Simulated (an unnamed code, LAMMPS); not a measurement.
# Charge trapping in a frame of aqueous Ca2+ and TFSI-, 2.6 mol of salt per kg of water from 280 K (188 atoms), part 2 of 5

Aim: add and remove one electron in a frame of aqueous Ca2+ and TFSI-, 2.6 mol of salt per kg of water from 280 K (188 atoms), with atoms held and relaxed, and read trapping energy and localisation.

unnamed code; Kohn-Sham DFT, PBE+D4, PAW (set soft_2), plane waves.

The cell: 4 N, 8 S, 58 O, 8 C, 24 F, 84 H and 2 Ca. The network of contacts between molecules at the start is that of the classical potential that made the cell. The Brillouin zone is sampled at Γ only, in a cell whose shortest periodic width is 13 Å. The liquid is relaxed first.

So far. Step 2 (Single point at the start): The r.m.s. force at the start is 0.77 eV/Å.

### 3. Relaxation

The atoms are relaxed in the fixed cell, aiming at the force tolerance of the input.

input.yaml

```yaml
crystal:
  lattice:
    - [12.90586, 0.0, 0.0]
    - [0.0, 12.90586, 0.0]
    - [0.0, 0.0, 12.90586]
  atoms:
    [... the 188 atom lines of step 2 ...]
kpoints:
  mp_grid: { grid: [1, 1, 1] }
hamiltonian:
  xc: pbe
  dispersion: d4
scf:
  occupations: { method: fermi_dirac, width: 0.025 }
output:
  forces: true
relax:
  f_tol: 0.06
  max_steps: 150
```

Command:

```
dft run input.yaml --threads 4 --pin off --max-ram 8192MiB --backend cpu --events-out ev --progress --plain --runs-dir out
```

Numbers of over 12 decimals in the logs are rounded to 6 here.

What it wrote:

```text
[...]
Crystal: 188 atoms, lattice volume = 2149.616 Å³
Basis set: ecut = 420 eV, 42115 PW (Γ), exchange–correlation on 180×180×180 points (8 copies of the dense FFT grid, shifted against one another)
Bands: 548, of which v1, the nominal top of the filled ones, is band 360 counted from 1 (359 counted from 0)
Symmetry: 1 space group operations
[...]
k-points: 1
[...]
SCF iter   1: F=—  HF=-68036.468283 eV  |F-HF|=—  |Δ(HF+E_count)|=         —  Δρ=5.27e-3  dr2=8.29e-1  ethr=1.77e-3  ⟨swp⟩=7.0  Hψ=2587  notcnv=0  defer=145
[...]
SCF iter   7: F=-68036.134692 eV  HF=-68036.134701 eV  |F-HF|=9.01e-6  |Δ(HF+E_count)|=   1.01e-5  Δρ=3.57e-5  dr2=2.32e-5  ethr=1.25e-8  ⟨swp⟩=3.0  Hψ=1667  notcnv=0
SCF 1 converged in 7 iterations: F = -68036.134692 eV  dr2 = 2.32e-5
[...]
relax step   1: F+E_penalty+E_count = -68036.13469181 eV  Δ(F+E_penalty+E_count) = +0.000e0 eV  max|allowed force component| = 4.083e0 eV/Å  Δτ_max = 0.0000 Å  (7 SCF iters, dr2 threshold 9.00e-5 eV, accepted)
[...]
relax step   2: F+E_penalty+E_count = -68041.80228677 eV  Δ(F+E_penalty+E_count) = -5.668e0 eV  max|allowed force component| = 2.175e0 eV/Å  Δτ_max = 0.1948 Å  (7 SCF iters, dr2 threshold 1.00e-4 eV, accepted)
[...]
relax step   3: F+E_penalty+E_count = -68044.35062127 eV  Δ(F+E_penalty+E_count) = -2.548e0 eV  max|allowed force component| = 1.048e0 eV/Å  Δτ_max = 0.1949 Å  (7 SCF iters, dr2 threshold 1.00e-4 eV, accepted)
relax step   4: F+E_penalty+E_count = -68045.37615391 eV  Δ(F+E_penalty+E_count) = -1.026e0 eV  max|allowed force component| = 7.659e-1 eV/Å  Δτ_max = 0.1950 Å  (7 SCF iters, dr2 threshold 1.00e-4 eV, accepted)
relax step   5: F+E_penalty+E_count = -68046.01041596 eV  Δ(F+E_penalty+E_count) = -6.343e-1 eV  max|allowed force component| = 1.150e0 eV/Å  Δτ_max = 0.1950 Å  (7 SCF iters, dr2 threshold 1.00e-4 eV, accepted)
relax step   6: F+E_penalty+E_count = -68046.44905775 eV  Δ(F+E_penalty+E_count) = -4.386e-1 eV  max|allowed force component| = 8.494e-1 eV/Å  Δτ_max = 0.2000 Å  (7 SCF iters, dr2 threshold 1.00e-4 eV, accepted)
relax step   7: F+E_penalty+E_count = -68046.81763165 eV  Δ(F+E_penalty+E_count) = -3.686e-1 eV  max|allowed force component| = 6.763e-1 eV/Å  Δτ_max = 0.1936 Å  (6 SCF iters, dr2 threshold 1.00e-4 eV, accepted)
relax step   8: F+E_penalty+E_count = -68047.08990671 eV  Δ(F+E_penalty+E_count) = -2.723e-1 eV  max|allowed force component| = 6.872e-1 eV/Å  Δτ_max = 0.1950 Å  (6 SCF iters, dr2 threshold 1.00e-4 eV, accepted)
relax step   9: F+E_penalty+E_count = -68047.27972050 eV  Δ(F+E_penalty+E_count) = -1.898e-1 eV  max|allowed force component| = 5.710e-1 eV/Å  Δτ_max = 0.1903 Å  (6 SCF iters, dr2 threshold 1.00e-4 eV, accepted)
relax step  10: F+E_penalty+E_count = -68047.47877962 eV  Δ(F+E_penalty+E_count) = -1.991e-1 eV  max|allowed force component| = 7.943e-1 eV/Å  Δτ_max = 0.1969 Å  (6 SCF iters, dr2 threshold 1.00e-4 eV, accepted)
relax step  11: F+E_penalty+E_count = -68047.66323279 eV  Δ(F+E_penalty+E_count) = -1.845e-1 eV  max|allowed force component| = 7.614e-1 eV/Å  Δτ_max = 0.1921 Å  (7 SCF iters, dr2 threshold 1.00e-4 eV, accepted)
relax step  12: F+E_penalty+E_count = -68047.83267366 eV  Δ(F+E_penalty+E_count) = -1.694e-1 eV  max|allowed force component| = 4.253e-1 eV/Å  Δτ_max = 0.2000 Å  (7 SCF iters, dr2 threshold 1.00e-4 eV, accepted)
relax step  13: F+E_penalty+E_count = -68047.98388732 eV  Δ(F+E_penalty+E_count) = -1.512e-1 eV  max|allowed force component| = 4.823e-1 eV/Å  Δτ_max = 0.1900 Å  (7 SCF iters, dr2 threshold 5.64e-5 eV, accepted)
relax step  14: F+E_penalty+E_count = -68048.09397264 eV  Δ(F+E_penalty+E_count) = -1.101e-1 eV  max|allowed force component| = 3.903e-1 eV/Å  Δτ_max = 0.1963 Å  (6 SCF iters, dr2 threshold 7.26e-5 eV, accepted)
relax step  15: F+E_penalty+E_count = -68048.18909639 eV  Δ(F+E_penalty+E_count) = -9.512e-2 eV  max|allowed force component| = 6.936e-1 eV/Å  Δτ_max = 0.1933 Å  (6 SCF iters, dr2 threshold 9.98e-5 eV, accepted)
relax step  16: F+E_penalty+E_count = -68048.27329593 eV  Δ(F+E_penalty+E_count) = -8.420e-2 eV  max|allowed force component| = 3.615e-1 eV/Å  Δτ_max = 0.1950 Å  (6 SCF iters, dr2 threshold 1.00e-4 eV, accepted)
relax step  17: F+E_penalty+E_count = -68048.35387769 eV  Δ(F+E_penalty+E_count) = -8.058e-2 eV  max|allowed force component| = 6.512e-1 eV/Å  Δτ_max = 0.1945 Å  (7 SCF iters, dr2 threshold 3.55e-5 eV, accepted)
relax step  18: F+E_penalty+E_count = -68048.42593823 eV  Δ(F+E_penalty+E_count) = -7.206e-2 eV  max|allowed force component| = 4.093e-1 eV/Å  Δτ_max = 0.1801 Å  (7 SCF iters, dr2 threshold 1.00e-4 eV, accepted)
relax step  19: F+E_penalty+E_count = -68048.48591434 eV  Δ(F+E_penalty+E_count) = -5.998e-2 eV  max|allowed force component| = 4.684e-1 eV/Å  Δτ_max = 0.1426 Å  (7 SCF iters, dr2 threshold 6.62e-5 eV, accepted)
relax step  20: F+E_penalty+E_count = -68048.53385116 eV  Δ(F+E_penalty+E_count) = -4.794e-2 eV  max|allowed force component| = 4.618e-1 eV/Å  Δτ_max = 0.1194 Å  (6 SCF iters, dr2 threshold 8.67e-5 eV, accepted)
relax step  21: F+E_penalty+E_count = -68048.57431502 eV  Δ(F+E_penalty+E_count) = -4.046e-2 eV  max|allowed force component| = 3.370e-1 eV/Å  Δτ_max = 0.1327 Å  (6 SCF iters, dr2 threshold 1.00e-4 eV, accepted)
relax step  22: F+E_penalty+E_count = -68048.61110755 eV  Δ(F+E_penalty+E_count) = -3.679e-2 eV  max|allowed force component| = 3.931e-1 eV/Å  Δτ_max = 0.0815 Å  (6 SCF iters, dr2 threshold 6.05e-5 eV, accepted)
relax step  23: F+E_penalty+E_count = -68048.66140917 eV  Δ(F+E_penalty+E_count) = -5.030e-2 eV  max|allowed force component| = 7.017e-1 eV/Å  Δτ_max = 0.1581 Å  (6 SCF iters, dr2 threshold 8.23e-5 eV, accepted)
relax step  24: F+E_penalty+E_count = -68048.70717717 eV  Δ(F+E_penalty+E_count) = -4.577e-2 eV  max|allowed force component| = 1.204e0 eV/Å  Δτ_max = 0.1947 Å  (6 SCF iters, dr2 threshold 1.00e-4 eV, accepted)
[...]
relax step  29: F+E_penalty+E_count = -68048.97173619 eV  Δ(F+E_penalty+E_count) = -2.241e-2 eV  max|allowed force component| = 1.561e-1 eV/Å  Δτ_max = 0.0867 Å  (10 SCF iters, accepted)
relax step  30: F+E_penalty+E_count = -68048.98536982 eV  Δ(F+E_penalty+E_count) = -1.363e-2 eV  max|allowed force component| = 2.306e-1 eV/Å  Δτ_max = 0.0949 Å  (10 SCF iters, accepted)
[...]
relax step  34: F+E_penalty+E_count = -68049.02851071 eV  Δ(F+E_penalty+E_count) = -7.845e-3 eV  max|allowed force component| = 1.680e-1 eV/Å  Δτ_max = 0.1048 Å  (7 SCF iters, dr2 threshold 2.60e-5 eV, accepted)
relax step  35: F+E_penalty+E_count = -68049.03437579 eV  Δ(F+E_penalty+E_count) = -5.865e-3 eV  max|allowed force component| = 2.101e-1 eV/Å  Δτ_max = 0.0720 Å  (6 SCF iters, dr2 threshold 2.35e-5 eV, accepted)
relax step  36: F+E_penalty+E_count = -68049.04154943 eV  Δ(F+E_penalty+E_count) = -7.174e-3 eV  max|allowed force component| = 2.323e-1 eV/Å  Δτ_max = 0.0734 Å  (6 SCF iters, dr2 threshold 3.68e-5 eV, accepted)
relax step  37: F+E_penalty+E_count = -68049.04904712 eV  Δ(F+E_penalty+E_count) = -7.498e-3 eV  max|allowed force component| = 2.260e-1 eV/Å  Δτ_max = 0.0782 Å  (6 SCF iters, dr2 threshold 5.40e-5 eV, accepted)
relax step  38: F+E_penalty+E_count = -68049.05444129 eV  Δ(F+E_penalty+E_count) = -5.394e-3 eV  max|allowed force component| = 1.838e-1 eV/Å  Δτ_max = 0.0939 Å  (6 SCF iters, dr2 threshold 4.83e-5 eV, accepted)
relax step  39: F+E_penalty+E_count = -68049.05790806 eV  Δ(F+E_penalty+E_count) = -3.467e-3 eV  max|allowed force component| = 2.129e-1 eV/Å  Δτ_max = 0.0850 Å  (6 SCF iters, dr2 threshold 2.24e-5 eV, accepted)
relax step  40: F+E_penalty+E_count = -68049.06212047 eV  Δ(F+E_penalty+E_count) = -4.212e-3 eV  max|allowed force component| = 1.429e-1 eV/Å  Δτ_max = 0.0411 Å  (4 SCF iters, dr2 threshold 3.00e-5 eV, accepted)
relax step  41: F+E_penalty+E_count = -68049.06464701 eV  Δ(F+E_penalty+E_count) = -2.527e-3 eV  max|allowed force component| = 7.513e-2 eV/Å  Δτ_max = 0.0161 Å  (5 SCF iters, dr2 threshold 9.21e-6 eV, accepted)
relax step  42: F+E_penalty+E_count = -68049.06403953 eV  Δ(F+E_penalty+E_count) = +6.075e-4 eV  max|allowed force component| = 8.300e-2 eV/Å  Δτ_max = 0.0317 Å  (8 SCF iters, rejected (line search))
[...]
relax step  43: F+E_penalty+E_count = -68049.06600168 eV  Δ(F+E_penalty+E_count) = -1.355e-3 eV  max|allowed force component| = 2.805e-2 eV/Å  Δτ_max = 0.0153 Å  (8 SCF iters, accepted)
SCF converged after 8 iterations
Free energy (F): -68049.066002 eV
[...]
Internal energy: -68049.066002 eV  (E = F + TS)
E sigma→0 (E₀):  -68049.066002 eV
Fermi energy:    1.573108 eV
[...]
--- Forces (eV/Å), atoms counted from 1 ---
  atom   1  N     -0.00137889     0.00359240    -0.01056154
  atom   2  S      0.00052751    -0.00772802     0.00876870
  atom   3  O     -0.00162622     0.00090137    -0.00384023
  atom   4  O      0.00056890     0.00098367    -0.00158831
  atom   5  C     -0.00643728     0.00195658    -0.00205802
  atom   6  F      0.00081124    -0.00228267    -0.00092551
  atom   7  F      0.00183781    -0.00239140     0.00392923
  atom   8  F      0.00166396     0.00185001     0.00003359
  atom   9  S     -0.00061674     0.00124701     0.00722199
  atom  10  O      0.00459547    -0.00008912    -0.00066269
  atom  11  O     -0.00304562    -0.00055588     0.00023411
  atom  12  C      0.00393099     0.00441690    -0.00178155
  atom  13  F     -0.00137049     0.00491495    -0.00534710
  atom  14  F     -0.00389811    -0.00753007     0.00192596
[...]
atom 187  Ca    -0.00159814     0.00240212     0.00285895
  atom 188  Ca    -0.00222955     0.00025036     0.00088396
  max |Σ_I F_I| component: 1.64e-4 eV/Å
--- Relaxed structure (43 steps of the walk, 42 accepted, 0 SCFs on fresh bases) ---
  F+E_penalty+E_count = -68049.06600168 eV   max|allowed force component| = 2.805e-2 eV/Å
  atoms:
    - { symbol: N, position: [0.768343, 0.929446, 0.109978] }
    - { symbol: S, position: [0.741676, 0.00274926, 0.013645] }
    - { symbol: O, position: [0.769994, 0.111533, 0.023799] }
    - { symbol: O, position: [0.637776, -0.022418, -0.021833] }
[...]
- { symbol: Ca, position: [0.480248, 0.090784, 0.900896] }
```

It took 20 min on 4 threads of Arm Neoverse V1, shared host; peak memory 3.2 GiB; 79 min of CPU time.

The relaxation converged after 43 steps, 12.9 eV below its start, with a largest force component of 0.028 eV/Å.

### 4. Single point at the relaxed geometry

One more single point at the end of the walk gives the fuller output and checks the residual forces.

input.yaml

```yaml
crystal:
  lattice:
    - [12.90586, 0.0, 0.0]
    - [0.0, 12.90586, 0.0]
    - [0.0, 0.0, 12.90586]
  atoms:
    - { symbol: "N", position: [0.76834, 0.92945, 0.10998] }
    - { symbol: S, position: [0.74168, 0.00275, 0.01365] }
    - { symbol: O, position: [0.76999, 0.11153, 0.0238] }
    - { symbol: O, position: [0.63778, 0.97758, 0.97817] }
    - { symbol: C, position: [0.83147, 0.9496, 0.91176] }
    - { symbol: F, position: [0.92962, 0.961, 0.94355] }
    [... 176 atom lines left out ...]
    - { symbol: H, position: [0.72905, 0.71338, 0.25631] }
    - { symbol: O, position: [0.256, 0.8369, 0.04403] }
    - { symbol: H, position: [0.20392, 0.82163, 0.98755] }
    - { symbol: H, position: [0.28436, 0.77008, 0.06603] }
    - { symbol: Ca, position: [0.93285, 0.7411, 0.3833] }
    - { symbol: Ca, position: [0.48025, 0.09078, 0.9009] }
kpoints:
  mp_grid: { grid: [1, 1, 1] }
hamiltonian:
  xc: pbe
  dispersion: d4
scf:
  occupations: { method: fermi_dirac, width: 0.025 }
output:
  forces: true
  stress: true
  populations: true
  dos:
    method: { smearing: { sigma: 0.08 } }
    de: 0.1
    projected: { site_lists: { C: [C], Ca: [Ca], F: [F], H: [H], "N": ["N"] } }
  eigenvalues: true
  write_density: true
  write_potential: true
  volumetric_format: npy
```

What it wrote:

```text
[...]
Crystal: 188 atoms, lattice volume = 2149.616 Å³
Basis set: ecut = 420 eV, 42115 PW (Γ), exchange–correlation on 180×180×180 points (8 copies of the dense FFT grid, shifted against one another)
Bands: 548, of which v1, the nominal top of the filled ones, is band 360 counted from 1 (359 counted from 0)
Symmetry: 1 space group operations
[...]
k-points: 1
[...]
SCF iter   1: F=—  HF=-68049.323275 eV  |F-HF|=—  |Δ(HF+E_count)|=         —  Δρ=4.66e-3  dr2=5.71e-1  ethr=1.77e-3  ⟨swp⟩=7.0  Hψ=2568  notcnv=0  defer=152
[...]
SCF iter  10: F=-68049.065992 eV  HF=-68049.065992 eV  |F-HF|=2.78e-8  |Δ(HF+E_count)|=   1.51e-8  Δρ=1.80e-6  dr2=6.77e-8  ethr=1.39e-11  ⟨swp⟩=22.0  Hψ=5186  notcnv=0
SCF 1 converged in 10 iterations: F = -68049.065992 eV  dr2 = 6.77e-8
[...]
WARN: The input density's exchange-correlation potential varies sharply where the density is thin. Do not read a vacuum level from v_tot or v_xc, or from such a field of the output density. On a cell that repeats whose density bears no net charge and no dipole along the vacuum's axis use v_es (v_loc + v_h of the components); [...]
SCF converged after 10 iterations
Free energy (F): -68049.065992 eV
[...]
Internal energy: -68049.065992 eV  (E = F + TS)
E sigma→0 (E₀):  -68049.065992 eV
Fermi energy:    1.573059 eV
[...]
--- Forces (eV/Å), atoms counted from 1 ---
  atom   1  N     -0.00052334     0.00276357    -0.00950313
  atom   2  S     -0.00183631    -0.01079376     0.00574290
  atom   3  O     -0.00022784     0.00456754    -0.00334005
  atom   4  O      0.00008840     0.00103567    -0.00170599
  atom   5  C     -0.00583707     0.00283203    -0.00008089
  atom   6  F      0.00047821    -0.00277858    -0.00157896
  atom   7  F      0.00174812    -0.00229380     0.00337783
  atom   8  F      0.00179542     0.00167235    -0.00008775
  atom   9  S      0.00225192    -0.00056234     0.00898645
  atom  10  O      0.00362725     0.00307376    -0.00240919
  atom  11  O     -0.00498004    -0.00246576     0.00070728
  atom  12  C      0.00466970     0.00434821     0.00028711
  atom  13  F     -0.00252386     0.00607934    -0.00664755
  atom  14  F     -0.00357947    -0.00795339     0.00159985
[...]
atom 187  Ca    -0.00196361     0.00233801     0.00248320
  atom 188  Ca    -0.00236264     0.00071545     0.00069109
  max |Σ_I F_I| component: 1.13e-4 eV/Å
--- Stress (GPa, compression-positive) ---
       -0.047345      -0.015457       0.022271
       -0.015457       0.231207      -0.207499
        0.022271      -0.207499       0.072385
  P = ⅓ Tr σ = 0.0854 GPa (0.854 kbar)
--- Band table (eV) ---
[...]
--- Löwdin populations: 188 sites ---
  site symbol       q [e]
     0      N      5.8875
     1      S      3.8314
     2      O      6.7205
[...]
187     Ca      8.2661
  spilling = 0.013339 (of n_electrons = 720.000000)
```

Elapsed: 62 s, on 4 threads; peak memory 3.3 GiB; 4 min of CPU time.

The program notes that the exchange-correlation potential is rough where the density is thin.

Read from the output:

```
free energy                                      : -68049.0660 eV
free energy per atom                             : -361.9631 eV/atom
SCF cycles                                       : 10
pressure                                         : 0.08542 GPa
r.m.s. force component                           : 0.00367 eV/Å
longest force                                    : 0.03861 eV/Å
Fermi energy                                     : 1.573 eV
gap (highest filled to lowest empty level) : 5.095 eV
spilling of the projection                       : 0.01334
```

Löwdin charges by element and coordination (they lack the spilled electrons, 0.051 e an atom on average):

| element | coordination | atoms | mean charge (e) | spread | least | most |
| --- | --- | --- | --- | --- | --- | --- |
| C | all | 8 | 0.685 | 0.0066 | 0.675 | 0.697 |
| Ca | all | 2 | 1.73 | 0.0028 | 1.73 | 1.73 |
| F | all | 24 | -0.202 | 0.0076 | -0.22 | -0.189 |
| H | all | 84 | 0.391 | 0.0096 | 0.374 | 0.419 |
| N | all | 4 | -0.885 | 0.0059 | -0.892 | -0.876 |
| O | all | 58 | -0.710 | 0.0378 | -0.786 | -0.657 |
| O | 1 | 11 | -0.719 | 0.0067 | -0.726 | -0.703 |
| O | 2 | 38 | -0.691 | 0.0277 | -0.767 | -0.657 |
| O | 3 | 9 | -0.775 | 0.0081 | -0.786 | -0.764 |
| S | all | 8 | 2.17 | 0.0119 | 2.14 | 2.18 |

Density of states as counts of states in windows of 1 eV (from the Fermi level), total and the larger projections:

| from (eV) | to (eV) | total | F p | H s |
| --- | --- | --- | --- | --- |
| -10 | -9 | 49.2 | 1.2 | 11.2 |
| -9 | -8 | 57.0 | 2.3 | 12.2 |
| -8 | -7 | 56.7 | 39.9 | 0.4 |
| -7 | -6 | 80.8 | 41.1 | 3.1 |
| -6 | -5 | 50.6 | 3.4 | 2.0 |
| -5 | -4 | 53.0 | 2.4 | 0.6 |
| -4 | -3 | 95.4 | 1.8 | 0.3 |
| -3 | -2 | 13.1 | 0.1 | 0.0 |
| -2 | 2 | 0.0 | 0.0 | 0.0 |
| 2 | 3 | 3.2 | 0.1 | 0.9 |
| 3 | 4 | 34.2 | 1.5 | 5.0 |
| 4 | 5 | 38.3 | 1.7 | 7.3 |

The curve was stored every 0.100 eV, coarse against its broadening of 0.08 eV, so these counts are rough.

Between -26 and -10 eV lie 212 more states.

The stored curve holds about 668 of the 720 electrons; the rest, give or take the few that broadening carries across the Fermi level, lie in deeper levels below its range.

Not all projections were asked for or kept, so they needn't add up to the total.

The levels nearest the highest filled one (over half full), pooled over k-points and spins:

| level less the highest filled one (eV) | occupation |
| --- | --- |
| -0.397 | 2 |
| -0.352 | 2 |
| -0.320 | 2 |
| -0.315 | 2 |
| -0.262 | 2 |
| 0 | 2 |
| 5.10 | 0 |
| 5.62 | 0 |
| 5.63 | 0 |
| 5.75 | 0 |
| 5.86 | 0 |
| 5.89 | 0 |

Electrostatic potential energy in the ac plane at fractional y = 0.167, with atoms of S and C and F and O and H within 0.2 Å of it. With pseudopotentials it is smooth inside the atoms' cores, unlike the true potential.

Ten even steps from '0' (-37 eV) to '9' (6 eV), each cell a mean:
```
999876545789999988899999999999999999
999985000278999877788999999999999999
999874000178999877789999999999999999
876302433689999988899865679999999998
422214788999999999999721258999999987
212578999999999999999977889999999521
366789999999999999999999999999998200
898999999999999999999999999997789755
999999989999999999999999999872179999
999999999999999999999999998400289999
999999999999999999999999999400399999
999999999999999999999999999987999999
988999999999999878999999999999999999
723899999999999746899999999999999999
853467999999999989999999999999999999
986421699999998658999999999999999999
999976899999998437999999999999999999
999999999999998689999999999999999999
999999999999999899999999999999986589
999999999999999989999999999999997689
999999621499999724899999999999999999
999865200189999821489999999999999999
998510035799999820069999999889999999
998610158899999974589999999889999999
```
Columns run along a (12.9 Å; values clipped at the 3rd and 97th percentile), rows up along c (12.9 Å). Atoms in or near the plane, at fractional coordinates: S at (0.21, 0.90), C at (0.15, 0.04), F at (0.22, 0.11), O at (0.96, 0.73), H at (0.14, 0.34), H at (0.05, 0.42), H at (0.46, 0.12), H at (0.44, 0.32), O at (0.80, 0.57), H at (0.83, 0.64).

Valence density in the ac plane at fractional y = 0.167, with atoms of S and C and F and O and H within 0.2 Å of it. It is the smooth field of the valence electrons, not physical close to the nuclei.

Ten steps, logarithmic in the rise over the least value, from '0' (0.00 × 1e0 e/Å³) to '9' (9.60 × 1e0 e/Å³), each cell a mean:
```
001234554321100122210000012221000000
001124545543210122210000000000000000
012345544543210123211122110000000000
235666554321101222112455531000000011
455666432100001222112577642000001234
655443210000001111001355421000013677
643211111000000000000111100000014798
421111333100000000000000000012222566
100002343100000000000000001356531122
000001221000000000000000013688731000
000000000000000000000000013688731110
100000000000001222100000011345321111
111100000000012454210001000011000011
255421000000013565310000000000000001
256653200000002343200000000111000000
245665311000001332100000000111000000
123333211000013453100000000000000000
000000000000124543100001210000011211
000000000000013432100001210000013321
000000133210001221100000000000012321
000012588630001254310000000000000000
012334699841001467642100111111000000
134556666420001478853100123442100000
123456643110001356642000013443100000
```
Columns run along a (12.9 Å), rows up along c (12.9 Å). Atoms in or near the plane, at fractional coordinates: S at (0.21, 0.90), C at (0.15, 0.04), F at (0.22, 0.11), O at (0.96, 0.73), H at (0.14, 0.34), H at (0.05, 0.42), H at (0.46, 0.12), H at (0.44, 0.32), O at (0.80, 0.57), H at (0.83, 0.64).

The highest filled and lowest empty levels differ by 5.10 eV (at Γ alone); a semilocal functional tends to put such gaps too low. In a disordered cell it changes from sample to sample and from frame to frame. Mean Löwdin charges: C +0.69, Ca +1.73, F -0.20, H +0.39, N -0.89, O -0.71 e (they miss 1.3 % of the electrons, so they add up to more than the cell's charge).

[end of part 2 of 5]

[Logs are printed without paths, hosts, clocks, repeated set-up lines and the standing remarks that a program may print on its own settings, such as how far it seeks lower states.]

[Hosts, paths, dates, database ids (printed as entryN), source tags and the programs' standing remarks are cut or masked in the printed files.]
